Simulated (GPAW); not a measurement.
Computed results, one entry a study.

## STM contrast on HfSi2N4 monolayer

The cell holds 7 atoms: 4 N, 2 Si and 1 Hf. Its edges and angles: a = 3.007 Å, b = 3.007 Å, c = 23.026 Å, α = 90.0°, β = 90.0°, γ = 120.0°. Vacuum lies along c.

* method: GPAW, PAW setups; slab in vacuum (and 1 further level or step)
* program: GPAW 26.7.0
* settings of one run: mode pw, cutoff 500 eV, PBE, k mesh (12, 12), fermi-dirac smearing, smearing width 0.05 eV, nbands 200, dipole on, probe 5.8 Å, height 4 Å, vac 8 Å, STM (-1, 1) V
* cost: 3 runs, 26 min in all on 1 thread of Arm Neoverse V1, shared host (the runs of this entry)
* notes: The levels nearest the Fermi level on the mesh lie 1.50 eV apart, so the slab is gapped there: the smearing puts the Fermi level inside the gap, and from either face the ionisation energy is the work function plus 0.70 eV. Both are Kohn-Sham levels on the mesh, and semilocal gaps are too small, so the affinity tends to come out too large and the ionisation energy too small. The images are of Tersoff-Hamann type: an s-wave tip, no tip-sample forces, heights closer than in a microscope. The layer’s cell and atoms come from the relaxation; spin-orbit coupling and temperature are left out.
* work function, upper and lower face (Fermi level placed in the gap by the smearing): 5.669 and 5.661 eV
* ionisation energy from the upper face (highest filled level on the mesh): 6.37 eV
* electron affinity from the upper face (lowest empty Kohn-Sham level on the mesh): 4.87 eV
* dipole along the normal: -4.7e-4 e Å, near the numerical noise
* corrugation at -1 V: 2.03 Å as printed, 0.41 Å or less without short-wave noise
* corrugation at 1 V: 0.161 Å

At -1 V GPAW's map carries short-wave noise, which can't be real at this height: without waves under 1.5 Å it spans 0.41 Å against 2.0 Å printed. The reading below uses the filtered value, which may still be too high. The corrugation at constant current is largest at -1 V, where the tip height varies by 0.41 Å over the cell. Negative sample bias images filled states, positive bias empty ones.

[Hosts, paths, dates, database ids (printed as entryN), source tags and the programs' standing remarks are cut or masked in the printed files.]
